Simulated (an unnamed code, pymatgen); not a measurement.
## AlRu2N: diffraction from a script

Wanted: positions, intensities and indices of the lines of AlRu2N. A made-up structure: cell and coordinates come from a PBE relaxation of a made-up starting structure.

Library: pymatgen 2026.9.24; kinematic powder X-ray diffraction, neutral independent atoms without anomalous dispersion, Lorentz-polarisation factor of an unpolarised beam without monochromator. For the neutron runs: kinematic powder neutron diffraction, constant wavelength, bound coherent scattering lengths of natural elements, Lorentz factor 1/(sin² θ cos θ), nuclear scattering alone.

## Run 1: Cu Kα1 X-rays, λ = 1.54056 Å

sample.cif:

```cif
data_sample
_cell_length_a 2.85764
_cell_length_b 2.85764
_cell_length_c 13.66216
_cell_angle_alpha 90.0000
_cell_angle_beta 90.0000
_cell_angle_gamma 120.0000
_space_group_name_H-M_alt 'P6_3/mmc'
_space_group_IT_number 194
loop_
_space_group_symop_operation_xyz
  'x,y,z'
  '-x,-y,-z'
  'x-y,x,z+1/2'
  '-x+y,-x,-z+1/2'
  '-y,x-y,z'
  'y,-x+y,-z'
  '-x,-y,z+1/2'
  'x,y,-z+1/2'
  '-x+y,-x,z'
  'x-y,x,-z'
  'y,-x+y,z+1/2'
  '-y,x-y,-z+1/2'
  '-y,-x,-z+1/2'
  'y,x,z+1/2'
  '-x,-x+y,-z'
  'x,x-y,z'
  '-x+y,y,-z+1/2'
  'x-y,-y,z+1/2'
  'y,x,-z'
  '-y,-x,z'
  'x,x-y,-z+1/2'
  '-x,-x+y,z+1/2'
  'x-y,-y,-z'
  '-x+y,y,z'
loop_
_atom_site_label
_atom_site_type_symbol
_atom_site_fract_x
_atom_site_fract_y
_atom_site_fract_z
_atom_site_occupancy
  Ru1 Ru 0.666667 0.333333 0.90183 1
  Al1 Al 0.333333 0.666667 0.750000 1
  N1 N 0.000000 0.000000 0.000000 1
```

File run.py:

```python
from pymatgen.analysis.diffraction.xrd import XRDCalculator
from pymatgen.io.cif import CifParser

s = CifParser("sample.cif", occupancy_tolerance=1.01).parse_structures(primitive=False)[0]
print(s.composition.formula, "|", len(s), "sites | density %.3f g/cm^3" % s.density)
calc = XRDCalculator(wavelength="CuKa1")
pat = calc.get_pattern(s, two_theta_range=(10, 80))
from math import pi
print("  2theta        Q        d        I  hkl")
for tt, d, i, hkls in zip(pat.x, pat.d_hkls, pat.y, pat.hkls):
    if i >= 0.1:
        print(f"{tt:8.3f} {2 * pi / d:8.4f} {d:8.4f} {i:8.2f}  " + " ".join("(" + " ".join(map(str, h["hkl"])) + ")x%d" % h["multiplicity"] for h in hkls))
```

```console
$ python run.py
```

```text
Al2 Ru4 N2 | 8 sites | density 8.357 g/cm^3
  2theta        Q        d        I  hkl
  12.949   0.9198   6.8311    24.55  (0 0 0 2)x2
  26.067   1.8396   3.4155    22.00  (0 0 0 4)x2
  36.269   2.5389   2.4748    20.55  (1 0 -1 0)x6
  36.881   2.5802   2.4352    23.53  (1 0 -1 1)x12
  38.665   2.7004   2.3268     0.18  (1 0 -1 2)x12
  39.545   2.7594   2.2770    17.95  (0 0 0 6)x2
  41.494   2.8895   2.1745   100.00  (1 0 -1 3)x12
  45.209   3.1353   2.0040    12.89  (1 0 -1 4)x12
  49.661   3.4254   1.8343     0.26  (1 0 -1 5)x12
  53.621   3.6792   1.7078     1.42  (0 0 0 8)x2
  54.734   3.7497   1.6757    14.40  (1 0 -1 6)x12
  60.348   4.1000   1.5325    17.04  (1 0 -1 7)x12
  65.245   4.3975   1.4288    19.77  (2 -1 -1 0)x6
  66.462   4.4701   1.4056     0.43  (1 0 -1 8)x12
  66.840   4.4926   1.3986     1.62  (2 -1 -1 2)x12
  68.639   4.5990   1.3662     3.36  (0 0 0 10)x2
  71.517   4.7667   1.3181     7.82  (2 -1 -1 4)x12
  73.065   4.8557   1.2940     9.68  (1 0 -1 9)x12
  76.998   5.0778   1.2374     2.35  (2 0 -2 0)x6
  77.372   5.0985   1.2324     2.58  (2 0 -2 1)x12
  79.055   5.1915   1.2103    14.14  (2 -1 -1 6)x12
```

Time and hardware: 1.4 s on 4 threads of AMD EPYC 7B13 (Zen 3), with other jobs on the host, peak memory 0.18 GiB.

21 lines are printed; the strongest is 103 at 41.49° (d = 2.175 Å).

## Run 2: Cu Kα1 X-rays, λ = 1.54056 Å

Changes to sample.cif:

```diff
@@ -45 +45,2 @@
-  N1 N 0.000000 0.000000 0.000000 1
+  N1 N 0.000000 0.000000 0.000000 0.95
+  P1 P 0.000000 0.000000 0.000000 0.05
```

```console
$ python run.py
```

```text
Al2 P0.1 Ru4 N1.9 | 8 sites | density 8.386 g/cm^3
  2theta        Q        d        I  hkl
  12.949   0.9198   6.8311    25.36  (0 0 0 2)x2
  26.067   1.8396   3.4155    21.69  (0 0 0 4)x2
  36.269   2.5389   2.4748    20.21  (1 0 -1 0)x6
  36.881   2.5802   2.4352    23.53  (1 0 -1 1)x12
  38.665   2.7004   2.3268     0.15  (1 0 -1 2)x12
  39.545   2.7594   2.2770    17.78  (0 0 0 6)x2
  41.494   2.8895   2.1745   100.00  (1 0 -1 3)x12
  45.209   3.1353   2.0040    13.18  (1 0 -1 4)x12
  49.661   3.4254   1.8343     0.26  (1 0 -1 5)x12
  53.621   3.6792   1.7078     1.45  (0 0 0 8)x2
  54.734   3.7497   1.6757    14.63  (1 0 -1 6)x12
  60.348   4.1000   1.5325    17.04  (1 0 -1 7)x12
  65.245   4.3975   1.4288    19.93  (2 -1 -1 0)x6
  66.462   4.4701   1.4056     0.40  (1 0 -1 8)x12
  66.840   4.4926   1.3986     1.68  (2 -1 -1 2)x12
  68.639   4.5990   1.3662     3.39  (0 0 0 10)x2
  71.517   4.7667   1.3181     7.69  (2 -1 -1 4)x12
  73.065   4.8557   1.2940     9.68  (1 0 -1 9)x12
  76.998   5.0778   1.2374     2.31  (2 0 -2 0)x6
  77.372   5.0985   1.2324     2.58  (2 0 -2 1)x12
  79.055   5.1915   1.2103    13.99  (2 -1 -1 6)x12
```

Time and hardware: 1.4 s on 4 threads of AMD EPYC 7B13 (Zen 3), with other jobs on the host, peak memory 0.18 GiB.

21 lines are printed; the strongest is 103 at 41.49° (d = 2.175 Å), with P in place of N, at the fixed cell, x = 0.05.

## Run 3: Cu Kα1 X-rays, λ = 1.54056 Å

Changes to sample.cif:

```diff
@@ -45,2 +45,2 @@
-  N1 N 0.000000 0.000000 0.000000 0.95
-  P1 P 0.000000 0.000000 0.000000 0.05
+  N1 N 0.000000 0.000000 0.000000 0.8
+  P1 P 0.000000 0.000000 0.000000 0.2
```

```console
$ python run.py
```

```text
Al2 P0.4 Ru4 N1.6 | 8 sites | density 8.474 g/cm^3
  2theta        Q        d        I  hkl
  12.949   0.9198   6.8311    27.87  (0 0 0 2)x2
  26.067   1.8396   3.4155    20.76  (0 0 0 4)x2
  36.269   2.5389   2.4748    19.21  (1 0 -1 0)x6
  36.881   2.5802   2.4352    23.53  (1 0 -1 1)x12
  39.545   2.7594   2.2770    17.30  (0 0 0 6)x2
  41.494   2.8895   2.1745   100.00  (1 0 -1 3)x12
  45.209   3.1353   2.0040    14.05  (1 0 -1 4)x12
  49.661   3.4254   1.8343     0.26  (1 0 -1 5)x12
  53.621   3.6792   1.7078     1.55  (0 0 0 8)x2
  54.734   3.7497   1.6757    15.35  (1 0 -1 6)x12
  60.348   4.1000   1.5325    17.04  (1 0 -1 7)x12
  65.245   4.3975   1.4288    20.40  (2 -1 -1 0)x6
  66.462   4.4701   1.4056     0.31  (1 0 -1 8)x12
  66.840   4.4926   1.3986     1.88  (2 -1 -1 2)x12
  68.639   4.5990   1.3662     3.50  (0 0 0 10)x2
  71.517   4.7667   1.3181     7.32  (2 -1 -1 4)x12
  73.065   4.8557   1.2940     9.68  (1 0 -1 9)x12
  76.998   5.0778   1.2374     2.18  (2 0 -2 0)x6
  77.372   5.0985   1.2324     2.58  (2 0 -2 1)x12
  79.055   5.1915   1.2103    13.54  (2 -1 -1 6)x12
```

It took 1.5 s on 4 threads of AMD EPYC 7B13 (Zen 3) (shared host), peak memory 0.18 GiB.

20 lines are printed; the strongest is 103 at 41.49° (d = 2.175 Å), with P in place of N, at the fixed cell, x = 0.2.

## Run 4: Cu Kα1 X-rays, λ = 1.54056 Å

Changes to sample.cif:

```diff
@@ -45,2 +45,2 @@
-  N1 N 0.000000 0.000000 0.000000 0.8
-  P1 P 0.000000 0.000000 0.000000 0.2
+  N1 N 0.000000 0.000000 0.000000 0.6
+  P1 P 0.000000 0.000000 0.000000 0.4
```

```console
$ python run.py
```

```text
Al2 P0.8 Ru4 N1.2 | 8 sites | density 8.590 g/cm^3
  2theta        Q        d        I  hkl
  12.949   0.9198   6.8311    31.40  (0 0 0 2)x2
  26.067   1.8396   3.4155    19.55  (0 0 0 4)x2
  36.269   2.5389   2.4748    17.92  (1 0 -1 0)x6
  36.881   2.5802   2.4352    23.53  (1 0 -1 1)x12
  39.545   2.7594   2.2770    16.66  (0 0 0 6)x2
  41.494   2.8895   2.1745   100.00  (1 0 -1 3)x12
  45.209   3.1353   2.0040    15.26  (1 0 -1 4)x12
  49.661   3.4254   1.8343     0.26  (1 0 -1 5)x12
  53.621   3.6792   1.7078     1.68  (0 0 0 8)x2
  54.734   3.7497   1.6757    16.34  (1 0 -1 6)x12
  60.348   4.1000   1.5325    17.04  (1 0 -1 7)x12
  65.245   4.3975   1.4288    21.05  (2 -1 -1 0)x6
  66.462   4.4701   1.4056     0.21  (1 0 -1 8)x12
  66.840   4.4926   1.3986     2.16  (2 -1 -1 2)x12
  68.639   4.5990   1.3662     3.64  (0 0 0 10)x2
  71.517   4.7667   1.3181     6.84  (2 -1 -1 4)x12
  73.065   4.8557   1.2940     9.68  (1 0 -1 9)x12
  76.998   5.0778   1.2374     2.01  (2 0 -2 0)x6
  77.372   5.0985   1.2324     2.58  (2 0 -2 1)x12
  79.055   5.1915   1.2103    12.95  (2 -1 -1 6)x12
```

It took 1.5 s on 4 threads of AMD EPYC 7B13 (Zen 3), on a shared host, peak memory 0.18 GiB.

20 lines are printed; the strongest is 103 at 41.49° (d = 2.175 Å), with P in place of N, at the fixed cell, x = 0.4.

## Run 5: neutrons of λ = 1.909 Å

Changes to sample.cif:

```diff
@@ -45,2 +45 @@
-  N1 N 0.000000 0.000000 0.000000 0.6
-  P1 P 0.000000 0.000000 0.000000 0.4
+  N1 N 0.000000 0.000000 0.000000 1
```

File run.py:

```python
from pymatgen.analysis.diffraction.neutron import NDCalculator
from pymatgen.io.cif import CifParser

s = CifParser("sample.cif", occupancy_tolerance=1.01).parse_structures(primitive=False)[0]
print(s.composition.formula, "|", len(s), "sites | density %.3f g/cm^3" % s.density)
calc = NDCalculator(wavelength=1.909)
pat = calc.get_pattern(s, two_theta_range=(10, 105))
print("2theta      d       I   hkl x multiplicity")
for tt, d, i, hkls in zip(pat.x, pat.d_hkls, pat.y, pat.hkls):
    if i >= 2:
        print("%7.3f %7.4f %7.2f  " % (tt, d, i) + " ".join("(" + " ".join(map(str, h["hkl"])) + ")x%d" % h["multiplicity"] for h in hkls))
```

```console
$ python run.py
```

```text
Al2 Ru4 N2 | 8 sites | density 8.357 g/cm^3
2theta      d       I   hkl x multiplicity
 16.064  6.8311   77.16  (0 0 0 2)x2
 46.154  2.4352    9.34  (1 0 -1 1)x12
 48.437  2.3268   40.11  (1 0 -1 2)x12
 49.567  2.2770    3.02  (0 0 0 6)x2
 52.075  2.1745  100.00  (1 0 -1 3)x12
 56.887  2.0040   69.31  (1 0 -1 4)x12
 67.962  1.7078   13.06  (0 0 0 8)x2
 69.448  1.6757   87.38  (1 0 -1 6)x12
 77.047  1.5325   18.01  (1 0 -1 7)x12
 83.831  1.4288   87.21  (2 -1 -1 0)x6
 85.543  1.4056    8.78  (1 0 -1 8)x12
 86.077  1.3986   26.29  (2 -1 -1 2)x12
 88.637  1.3662   15.13  (0 0 0 10)x2
 95.063  1.2940   27.02  (1 0 -1 9)x12
101.526  1.2324    3.48  (2 0 -2 1)x12
103.244  1.2176   16.13  (2 0 -2 2)x12
104.121  1.2103    7.57  (2 -1 -1 6)x12
```

Time and hardware: 1.4 s on 4 threads of AMD EPYC 7B13 (Zen 3) (shared host), peak memory 0.18 GiB.

17 lines are printed; the strongest is 103 at 52.08° (d = 2.175 Å).

**Reading.** The cell of run 1 is hexagonal, P6_3/mmc. In the true structure no condition holds for general hkl: the lattice is primitive. Further conditions: hhl: l=2n (conditions on zones mark glide planes, those on rows screw axes). Absences alone leave P31c, P-31c, P6_3mc, P-62c and P6_3/mmc; intensities must choose among them. pymatgen writes hexagonal indices with four numbers and prints one member of each family of equal d, which need not be the member that the centring allows; its multiplicities count absent members too.

[Logs are printed without paths, hosts, clocks, repeated set-up lines and the standing remarks that a program may print on its own settings, such as how far it seeks lower states.]

[A formula made up here can match a known compound.]
